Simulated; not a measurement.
# What SnPb (model cell, started as rocksalt type) distorts into, part 2 of 2

Aim: this structure of SnPb (model cell, started as rocksalt type) is to be tested for unstable modes, and one is followed downhill.

DFT PBEsol, scalar-relativistic, plane waves, PAW; PAW set soft_1.

So far, highest frequency on the path or at a solved wavevector (cm⁻¹): step 2 (the dispersion) 113. Also lowest frequency on the path (cm⁻¹): step 2 -26.3.

The structure was built from a prototype and need not be the compound's stable phase.

### Step 5. Energy along the mode, all amplitudes (two of the runs are shown above)

An imaginary frequency means negative curvature, so the energy should fall and then rise again as anharmonic terms take over.

This step gave:

```
depth at the lowest point sampled  : 26.46 meV/atom
largest atomic shift at that point : 0.6 Å
```

Table of energy from the parent by largest atomic shift:

```csv
largest atomic shift (Å),energy from the parent (meV/atom)
0.000,0
0.040,-0.206
0.080,-0.833
0.140,-2.58
0.220,-6.30
0.320,-11.9
0.450,-19.7
0.600,-26.5
```

Displacement at unit largest shift by atom:

```csv
atom,x (Å),y (Å),z (Å),size
Pb1,0.00,0.00,-0.98,0.98
Pb2,0.00,0.00,0.98,0.98
Sn3,0.00,0.00,1.00,1.00
Sn4,0.00,0.00,-1.00,1.00
```

The lowest of the steps tried is the last one, at 0.6 Å, 26.5 meV/atom below the parent; the bottom of the well need not coincide with a step.

### Step 6. Relaxation from the frozen mode

Starting from the lowest point found, all atoms and the cell are let go, so that strain and other modes of the same symmetry can join in.

input.yaml

```yaml
crystal:
  lattice:
    - [0.0, -3.1111967091, -3.1111967091]
    - [0.0, 3.1111967091, -3.1111967091]
    - [6.2223934182, 0.0, 0.0]
  atoms:
    - { symbol: Pb, position: [0.5945288852, 0.5945288852, 0.5] }
    - { symbol: Pb, position: [-0.0945288852, -0.0945288852, 0.0] }
    - { symbol: Sn, position: [0.4035740816, 0.4035740816, 0.0] }
    - { symbol: Sn, position: [0.0964259184, 0.0964259184, 0.5] }
kpoints:
  mp_grid: { grid: [10, 10, 8] }
hamiltonian:
  xc: pbesol
  pseudopotentials: { kind: paw, paw: { folder: soft_1 }, xc_functional: pbe }
scf:
  occupations: { method: methfessel_paxton, width: 0.2 }
output:
  forces: true
  stress: true
  eigenvalues: true
relax:
  adjacent_minimum: "off"
  f_tol: 0.002
  max_steps: 120
  cell: { stress_tol: 0.03 }
```

Launch:

```bash
dft run input.yaml --threads 4 --pin off --max-ram 10240MiB --backend cpu --events-out ev --progress --plain --runs-dir out
```

Numbers of over 12 decimals in the logs are rounded to 6 here.

Log:

```text
[...]
Crystal: 4 atoms, lattice volume = 120.460 Å³
Basis set: ecut = 420 eV, 2405 PW (Γ), exchange–correlation on 60×60×90 points (8 copies of the dense FFT grid, shifted against one another)
Bands: 34, of which v1, the nominal top of the filled ones, is band 28 counted from 1 (27 counted from 0)
Symmetry: 8 space group operations
[...]
k-points: 155 of 800
[...]
SCF iter   1: F=—  HF=-35414.008239 eV  |F-HF|=—  |Δ(HF+E_count)|=         —  Δρ=2.09e-2  dr2=1.23e0  ethr=3.10e-3  ⟨swp⟩=7.1  Hψ=24428  notcnv=0
[...]
SCF iter   7: F=-35413.554149 eV  HF=-35413.554149 eV  |F-HF|=6.77e-9  |Δ(HF+E_count)|=   4.15e-7  S|Δr|=    0.00e0  Δρ=1.01e-5  dr2=9.66e-8  ethr=1.79e-10  ⟨swp⟩=9.3  Hψ=32468  notcnv=0
SCF 1 converged in 7 iterations: F = -35413.554149 eV  dr2 = 9.66e-8
[...]
relax step   1: F+E_penalty+E_count = -35413.55414905 eV  Δ(F+E_penalty+E_count) = +0.000e0 eV  max|allowed force component| = 3.495e-2 eV/Å  Δτ_max = 0.0000 Å  P = -0.790 GPa  Ω = 120.460 Å³  (7 SCF iters, dr2 threshold 1.00e-7 eV, accepted)
Crystal: 4 atoms, lattice volume = 117.028 Å³
Basis set: ecut = 420 eV, 2319 PW (Γ), exchange–correlation on 60×60×90 points (8 copies of the dense FFT grid, shifted against one another)
[...]
SCF iter   6: F=-35413.669461 eV  HF=-35413.669462 eV  |F-HF|=1.84e-8  |Δ(HF+E_count)|=   4.04e-8  S|Δr|=    0.00e0  Δρ=7.77e-6  dr2=6.82e-8  ethr=7.14e-10  ⟨swp⟩=7.1  Hψ=25216  notcnv=0
SCF 2 converged in 6 iterations: F = -35413.669461 eV  dr2 = 6.82e-8
relax step   2: F+E_penalty+E_count = -35413.66946149 eV  Δ(F+E_penalty+E_count) = -1.153e-1 eV  max|allowed force component| = 1.139e-1 eV/Å  Δτ_max = 0.0372 Å  P = -0.007 GPa  Ω = 117.028 Å³  energy of the carried Pulay correction = +3.789e-4 eV  (6 SCF iters, dr2 threshold 4.00e-7 eV, accepted)
Crystal: 4 atoms, lattice volume = 115.767 Å³
Basis set: ecut = 420 eV, 2291 PW (Γ), exchange–correlation on 60×60×90 points (8 copies of the dense FFT grid, shifted against one another)
[...]
SCF iter   7: F=-35413.728607 eV  HF=-35413.728607 eV  |F-HF|=7.02e-9  |Δ(HF+E_count)|=   3.15e-8  S|Δr|=    0.00e0  Δρ=5.68e-6  dr2=2.46e-8  ethr=7.14e-10  ⟨swp⟩=7.2  Hψ=24470  notcnv=0
SCF 3 converged in 7 iterations: F = -35413.728607 eV  dr2 = 2.46e-8
relax step   3: F+E_penalty+E_count = -35413.72860663 eV  Δ(F+E_penalty+E_count) = -5.915e-2 eV  max|allowed force component| = 9.667e-2 eV/Å  Δτ_max = 0.1264 Å  P = +0.407 GPa  Ω = 115.767 Å³  energy of the carried Pulay correction = +5.228e-4 eV  (7 SCF iters, dr2 threshold 4.00e-7 eV, accepted)
[... from here on, the SCF cycles and remarks between the steps are left out ...]
relax step   4: F+E_penalty+E_count = -35413.74992765 eV  Δ(F+E_penalty+E_count) = -2.132e-2 eV  max|allowed force component| = 4.171e-2 eV/Å  Δτ_max = 0.1033 Å  P = -0.056 GPa  Ω = 116.628 Å³  energy of the carried Pulay correction = +4.243e-4 eV  (6 SCF iters, dr2 threshold 4.00e-7 eV, accepted)
relax step   5: F+E_penalty+E_count = -35413.75144582 eV  Δ(F+E_penalty+E_count) = -1.518e-3 eV  max|allowed force component| = 2.399e-2 eV/Å  Δτ_max = 0.0449 Å  P = -0.198 GPa  Ω = 116.867 Å³  energy of the carried Pulay correction = +3.972e-4 eV  (6 SCF iters, dr2 threshold 1.09e-7 eV, accepted)
relax step   6: F+E_penalty+E_count = -35413.75243601 eV  Δ(F+E_penalty+E_count) = -9.902e-4 eV  max|allowed force component| = 1.962e-2 eV/Å  Δτ_max = 0.0185 Å  P = +0.126 GPa  Ω = 116.173 Å³  energy of the carried Pulay correction = +4.762e-4 eV  (5 SCF iters, dr2 threshold 4.00e-7 eV, accepted)
relax step   7: F+E_penalty+E_count = -35413.75268522 eV  Δ(F+E_penalty+E_count) = -2.492e-4 eV  max|allowed force component| = 3.388e-3 eV/Å  Δτ_max = 0.0043 Å  P = -0.019 GPa  Ω = 116.475 Å³  energy of the carried Pulay correction = +4.417e-4 eV  (4 SCF iters, dr2 threshold 1.16e-7 eV, accepted)
relax step   8: F+E_penalty+E_count = -35413.75271045 eV  Δ(F+E_penalty+E_count) = -2.522e-5 eV  max|allowed force component| = 1.996e-3 eV/Å  Δτ_max = 0.0015 Å  P = +0.001 GPa  Ω = 116.426 Å³  energy of the carried Pulay correction = +4.473e-4 eV  (5 SCF iters, dr2 threshold 2.59e-9 eV, accepted)
relax step   9: F+E_penalty+E_count = -35413.75255279 eV  Δ(F+E_penalty+E_count) = +1.577e-4 eV  max|allowed force component| = 2.093e-3 eV/Å  Δτ_max = 0.0000 Å  P = -0.005 GPa  Ω = 116.426 Å³  stress off target by 2.51e-2 GPa  SCF on the basis re-selected at this cell (its energy is not comparable with the rows above)  (5 SCF iters)
relax step  10: F+E_penalty+E_count = -35413.75255475 eV  Δ(F+E_penalty+E_count) = -1.953e-6 eV  max|allowed force component| = 3.186e-5 eV/Å  Δτ_max = 0.0009 Å  P = -0.003 GPa  Ω = 116.426 Å³  (5 SCF iters, dr2 threshold 2.74e-10 eV, accepted)
[...]
SCF iter   4: F=-35413.752555 eV  HF=-35413.752555 eV  |F-HF|=2.18e-11  |Δ(HF+E_count)|=  2.91e-11  S|Δr|=    0.00e0  Δρ=8.47e-8  dr2=1.25e-11  ethr=1.00e-12  ⟨swp⟩=7.3  Hψ=29023  notcnv=0
SCF 11 converged in 4 iterations: F = -35413.752555 eV  dr2 = 1.25e-11
relax step  11: F+E_penalty+E_count = -35413.75255475 eV  Δ(F+E_penalty+E_count) = +1.455e-11 eV  max|allowed force component| = 3.199e-5 eV/Å  Δτ_max = 0.0000 Å  P = -0.003 GPa  Ω = 116.426 Å³  stress off target by 2.48e-2 GPa  SCF on the basis re-selected at this cell (its energy is not comparable with the rows above)  (4 SCF iters)
[...]
SCF converged after 4 iterations
[...]
Free energy (F): -35413.752555 eV
[...]
Internal energy: -35413.752120 eV  (E = F + TS)
E sigma→0 (E₀):  -35413.752446 eV
Entropy (-TS):   -0.000434 eV (-0.109 meV/atom)
Fermi energy:    10.503008 eV
[...]
--- Forces (eV/Å), atoms counted from 1 ---
  atom   1  Pb     0.00000000    -0.00000000    -0.00003199
  atom   2  Pb    -0.00000000     0.00000000     0.00003199
  atom   3  Sn    -0.00000000    -0.00000000     0.00000346
  atom   4  Sn     0.00000000     0.00000000    -0.00000346
  max |Σ_I F_I| component: 8.47e-22 eV/Å
--- Stress (GPa, compression-positive) ---
       -0.024796       0.000000       0.000000
        0.000000       0.001736      -0.000000
        0.000000      -0.000000       0.013548
  P = ⅓ Tr σ = -0.0032 GPa (-0.032 kbar)
--- Band table (eV; the first three rows and the last of 155) ---
  k-point 0: bands = [... 24 lower, 6.1948, 8.9362, 8.9529, 10.7902, 10.8034, 12.6396, 12.6813, 13.7167, ... 2 higher]
  k-point 1: bands = [... 24 lower, 6.8389, 8.9529, 8.9685, 10.2424, 10.2548, 13.3272, 13.3570, 13.8215, ... 2 higher]
  k-point 2: bands = [... 24 lower, 8.0924, 8.9946, 9.0072, 9.4137, 9.4166, 14.0599, 14.4070, 14.4330, ... 2 higher]
  k-point 154: bands = [... 24 lower, 6.1997, 6.1997, 7.1356, 7.1356, 13.7547, 13.7547, 14.2730, 14.2730, ... 2 higher]
--- Relaxed structure (9 steps of the walk, 9 accepted, 2 SCFs on fresh bases) ---
  F+E_penalty+E_count = -35413.75255475 eV   max|allowed force component| = 3.199e-5 eV/Å   (the final SCF, on the basis selected at the relaxed cell)
  cell:  # Å, volume = 116.4255 Å³
    - [0.0, -3.107991, -3.313026]
    - [0.0, 3.107991, -3.313026]
    - [5.653451, 0.0, 0.0]
  atoms:
    - { symbol: Pb, position: [0.616922, 0.616922, 0.500000] }
    - { symbol: Pb, position: [-0.116922, -0.116922, 0.0] }
    - { symbol: Sn, position: [0.365669, 0.365669, 0.0] }
    - { symbol: Sn, position: [0.134331, 0.134331, 0.500000] }
```

It took 1.7 min on 4 threads of Arm Neoverse V1, shared host; peak memory 0.79 GiB; 6.8 min of CPU time.

Relaxation path:

```csv
step,energy less that of the first step (eV),largest force component (eV/Å),pressure (GPa),volume (Å³)
1,0.0000,0.0349,-0.79,120.46
2,-0.1153,0.1139,-0.01,117.03
3,-0.1745,0.0967,0.41,115.77
4,-0.1958,0.0417,-0.06,116.63
5,-0.1973,0.0240,-0.20,116.87
6,-0.1983,0.0196,0.13,116.17
7,-0.1985,0.0034,-0.02,116.47
8,-0.1986,0.0020,0.00,116.43
9*,-0.1984,0.0021,0.00,116.43
10,-0.1984,0.0000,0.00,116.43
11*,-0.1984,0.0000,0.00,116.43
```

Relaxation steps marked * repeat the geometry before them on a plane-wave basis chosen anew for their cell, so energy and pressure can jump there.

Forces are held to the 8 operations that the run works with; a distortion that breaks them can't arise in this run.

```csv
"conventional cell, symmetrised",before,after,change
a (Å),6.222,6.216,-0.1 %
b (Å),6.222,6.626,+6.5 %
c (Å),6.222,5.653,-9.1 %
volume (Å³/atom),30.11,29.11,-3.3 %
```

The atoms that moved most (Å, as changes of fractional coordinates times the final cell):

```csv
atom,dx,dy,dz,length
Sn3,0.000,0.000,0.251,0.251
Sn4,0.000,0.000,-0.251,0.251
Pb1,0.000,0.000,-0.148,0.148
Pb2,0.000,0.000,0.148,0.148
```

The relaxed structure:

```xyz
4
Lattice="0.0000 -3.1080 -3.3130 0.0000 3.1080 -3.3130 5.6535 0.0000 0.0000" Properties=species:S:1:pos:R:3 pbc="T T T"
Pb    2.8267    0.0000   -4.0878
Pb    0.0000    0.0000    0.7747
Sn    0.0000    0.0000   -2.4229
Sn    2.8267    0.0000   -0.8901
```

This step gave:

| Quantity | Value |
| --- | --- |
| pressure | -0.003171 GPa |
| volume per atom | 29.11 Å³ |

The distorted start has space group Cmcm; the relaxation ends in Cmcm.

### Step 7. The new phase in its own primitive cell

The relaxed structure is symmetrised, reduced to its primitive cell and relaxed tightly, as its phonons need.

input.yaml, the sections that differ from step 6:

```yaml
crystal:
  lattice:
    - [3.1079908355, -3.3130261512, 0.0]
    - [3.1079908355, 3.3130261512, 0.0]
    - [0.0, 0.0, 5.6534509274]
  atoms:
    - { symbol: Pb, position: [0.1330777012, 0.8669222988, 0.25] }
    - { symbol: Pb, position: [0.8669222988, 0.1330777012, 0.75] }
    - { symbol: Sn, position: [0.3843312616, 0.6156687384, 0.75] }
    - { symbol: Sn, position: [0.6156687384, 0.3843312616, 0.25] }
relax:
  adjacent_minimum: "off"
  f_tol: 0.001
  max_steps: 60
  cell: { stress_tol: 0.01 }
# kpoints, hamiltonian, scf, output: as in step 6
```

Log:

```text
[...]
Crystal: 4 atoms, lattice volume = 116.426 Å³
Basis set: ecut = 420 eV, 2283 PW (Γ), exchange–correlation on 64×64×80 points (8 copies of the dense FFT grid, shifted against one another)
Bands: 34, of which v1, the nominal top of the filled ones, is band 28 counted from 1 (27 counted from 0)
Symmetry: 8 space group operations
[...]
k-points: 155 of 800
[...]
--- Relaxed structure (5 steps of the walk, 5 accepted, 1 SCFs on fresh bases) ---
[...]
cell:  # Å, volume = 116.4228 Å³
    - [3.107976, -3.315088, 0]
    - [3.107976, 3.315088, 0]
    - [0.0, 0, 5.649827]
  atoms:
    - { symbol: Pb, position: [0.133140, 0.866860, 0.250000] }
    - { symbol: Pb, position: [0.866860, 0.133140, 0.75] }
    - { symbol: Sn, position: [0.384385, 0.615615, 0.75] }
    - { symbol: Sn, position: [0.615615, 0.384385, 0.250000] }
[key lines of the parts left out:]
SCF converged after 6 iterations
Free energy (F): -35413.752564 eV
Fermi energy:    10.503934 eV
P = ⅓ Tr σ = -0.0002 GPa (-0.002 kbar)
```

Run time: 49 s. Hardware: 4 threads; peak memory 0.75 GiB; 3.2 min of CPU time.

Little changed from the start: no atom moved by 0.005 Å and no cell edge by 0.1 %.

Numbers from this step:

```
pressure : -1.77e-4 GPa
```

The largest force component left is 0.14 meV/Å and the pressure is 0.000 GPa, within the tolerances set. The cell now holds 29.11 Å³/atom.

### Step 8. Modes of the new phase, k-mesh 10×10×8

A relaxed structure may still be a saddle point, so its zone-centre modes are computed. No field response is asked, since the mesh shows no gap.

input.yaml, the sections that differ from step 7:

```yaml
crystal:
  lattice:
    - [3.1079760956, -3.3150880105, 0.0]
    - [3.1079760956, 3.3150880105, 0.0]
    - [0.0, 0.0, 5.6498274491]
  atoms:
    - { symbol: Pb, position: [0.1331400461, 0.8668599539, 0.25] }
    - { symbol: Pb, position: [0.8668599539, 0.1331400461, 0.75] }
    - { symbol: Sn, position: [0.3843849545, 0.6156150455, 0.75] }
    - { symbol: Sn, position: [0.6156150455, 0.3843849545, 0.25] }
output:
  eigenvalues: true
phonons:
  method: dfpt
# kpoints, hamiltonian, scf: as in step 7
# relax: removed
```

Log:

```text
zone centre: on kpoints.mp_grid the ground state, and the responses unless they are solved on pairs of k-points, stand on 155 of the mesh's 800 k-points, reduced under 4 symmetry operations, with k and −k counted as one. Each operation leaves every solved displacement unchanged or reverses it
[...]
Crystal: 4 atoms, lattice volume = 116.423 Å³
Basis set: ecut = 420 eV, 2275 PW (Γ), exchange–correlation on 64×64×80 points (8 copies of the dense FFT grid, shifted against one another)
Bands: 34, of which v1, the nominal top of the filled ones, is band 28 counted from 1 (27 counted from 0)
Symmetry: 8 space group operations
k-points: 155 of 800 (irreducible under 4 space group operations, time reversal used)
[...]
SCF iter   1: F=—  HF=-35414.326814 eV  |F-HF|=—  |Δ(HF+E_count)|=         —  Δρ=2.26e-2  dr2=1.69e0  ethr=3.10e-3  ⟨swp⟩=7.4  Hψ=24770  notcnv=0
[...]
SCF iter  11: F=-35413.752564 eV  HF=-35413.752564 eV  |F-HF|=1.46e-11  |Δ(HF+E_count)|=  7.28e-12  S|Δr|=    0.00e0  Δρ=5.63e-8  dr2=5.17e-12  ethr=1.00e-12  ⟨swp⟩=11.2  Hψ=29844  notcnv=0
SCF 1 converged in 11 iterations: F = -35413.752564 eV  dr2 = 5.17e-12
[...]
DFPT response loops at Γ: preconditioner auto → Kerker (q_TF=auto, 2.415 Å⁻¹) (partly filled bands, converged f_vac=0.000); β = 1.00, the filter's whole step (`scf.mixing.beta` (0.50) is not read by the response loops under this deck's `scf.mixing.preconditioner`; to damp them name `kerker` or `kerker_dos`, under which they read `scf.mixing.beta`, and type it under 1.00, their step now; both keys bind the ground state too); Broyden in place of MSR1
SCF converged after 11 iterations
[...]
Free energy (F): -35413.752564 eV
[...]
Internal energy: -35413.752145 eV  (E = F + TS)
E sigma→0 (E₀):  -35413.752459 eV
Entropy (-TS):   -0.000418 eV (-0.105 meV/atom)
Fermi energy:    10.503934 eV
[...]
--- Band table (eV; the first three rows and the last of 155) ---
  k-point 0: bands = [... 24 lower, 6.1972, 8.9333, 8.9498, 10.7970, 10.8104, 12.6382, 12.6796, 13.7004, ... 2 higher]
  k-point 1: bands = [... 24 lower, 6.8430, 8.9500, 8.9655, 10.2463, 10.2588, 13.3289, 13.3583, 13.8058, ... 2 higher]
  k-point 2: bands = [... 24 lower, 8.0988, 8.9919, 9.0044, 9.4152, 9.4179, 14.0454, 14.4060, 14.4318, ... 2 higher]
  k-point 154: bands = [... 24 lower, 6.1992, 6.1992, 7.1378, 7.1378, 13.7643, 13.7643, 14.2842, 14.2842, ... 2 higher]
--- Phonons (Γ-DFPT): 6 representative perturbations + reference, on 155 of 800 k-points (Σ response iterations 18) ---
  k mesh reduced under 4 symmetry operations, with k and −k counted as one. Each operation leaves every solved displacement unchanged or reverses it
  ASR residual: 6.383e-5 → 0.000e0 eV/Å²; symmetrization residual: 6.371e-5 eV/Å²
  ASR residual per site (eV/Å²): 5.17e-5 5.17e-5 6.38e-5 6.38e-5
  Γ frequencies (cm⁻¹): -19.29 0.00 0.00 0.00 46.06 63.13 64.76 76.70 83.65 101.80 110.77 111.98
  non-analytic LO–TO correction: not included (Born effective charges unavailable; polar crystals: no LO–TO splitting at Γ)
```

Run time: 1.8 min. Hardware: 4 threads; peak memory 2 GiB; 6.9 min of CPU time.

Numbers from this step:

* sum-rule residual before enforcement: 6.38e-5 eV/Å²
* point group: mmm
* highest optical mode at the zone centre (no LO-TO term): 112.0 cm⁻¹
* lowest optical zone-centre mode: -19.29 cm⁻¹

Patterns of degenerate modes are one choice out of their space. The modes at Γ (shares of kinetic energy by element, %) (negative means imaginary):

```csv
mode,frequency (cm⁻¹),symmetry,Pb %,Sn %
1,-19.3,B1g,62,38
2,0.0,acoustic,64,36
3,0.0,acoustic,64,36
4,0.0,acoustic,64,36
5,46.1,Ag,77,23
6,63.1,B3g,73,27
7,64.8,B1u,36,64
8,76.7,B2u,36,64
9,83.7,Ag,23,77
10,101.8,B3g,27,73
11,110.8,B1g,38,62
12,112.0,B3u,36,64
```

Displacements in mode 1 (-19.3 cm⁻¹), the largest set to 1:
```
Pb1  0.97  0.00  0.00
Pb2 -0.97  0.00  0.00
Sn3 -1.00  0.00  0.00
Sn4  1.00  0.00  0.00
```

Displacements in mode 7 (64.8 cm⁻¹), the largest set to 1:
```
Pb1  0.00  0.00 -0.57
Pb2  0.00  0.00 -0.57
Sn3  0.00  0.00  1.00
Sn4  0.00  0.00  1.00
```

Before it was imposed, the acoustic sum rule was missed by 6.4e-5 eV/Å². Small misses are needed for a sound result but don't prove that mesh and cutoff are converged. The lowest optical mode is imaginary, 19.3i cm⁻¹, so the energy falls along it.

### Step 9. Summary of results

| Quantity | Value |
| --- | --- |
| unstable mode of the parent | q = (0, -0.5, -0.5), 23i cm⁻¹ |
| depth at the lowest point sampled | 26.5 meV/atom |
| largest atomic shift at that point | 0.6 Å |
| space group reached (within 0.01 Å) | Cmcm |
| energy gained over the parent (first relaxation, on the mesh of the frozen mode) | 76.2 meV/atom |
| volume per atom, phase reached | 29.1 Å³ |
| lowest optical zone-centre mode, phase reached | -19.3 cm⁻¹ |
| highest optical mode at the zone centre (no LO-TO term), phase reached | 112 cm⁻¹ |

What this shows: Along this mode the structure falls into Cmcm, 76.2 meV/atom below the parent. At the parent's cell the well is 26.46 meV/atom deep on the steps tried, with its lowest point at a shift of 0.6 Å. That is the last step tried, so the steps alone don't bracket the bottom of the well. Relaxing atoms and cell changes the gain by +49.70 meV/atom against the lowest step (energies at zero smearing). Most of the total comes from this relaxation. The new phase still has an imaginary mode at the zone centre of its cell, so it is a saddle point on the way to a lower structure. Of the 4 patterns followed to their end from this parent, this one ends 47.9 meV/atom above the lowest, P4/mmm. Each path keeps the symmetry of its pattern, so a lower phase may lie along a pattern not tried. With no gap, or one that is small against the smearing, the frequencies hang on the k mesh and the smearing, most of all near Kohn anomalies. Spin-orbit coupling is left out, which can matter for the heavy elements here. The PAW files were made for PBE and serve the other functionals too. A phonon run warned that its eigensolver left some bands unconverged in a pass. The starting cell was built on a prototype and not taken from a measurement, so the phase need not exist.

[Logs are printed without paths, hosts, clocks, repeated set-up lines and the standing remarks that a program may print on its own settings, such as how far it seeks lower states.]

[Hosts, paths, dates, database ids (printed as entryN), source tags and the programs' standing remarks are cut or masked in the printed files.]
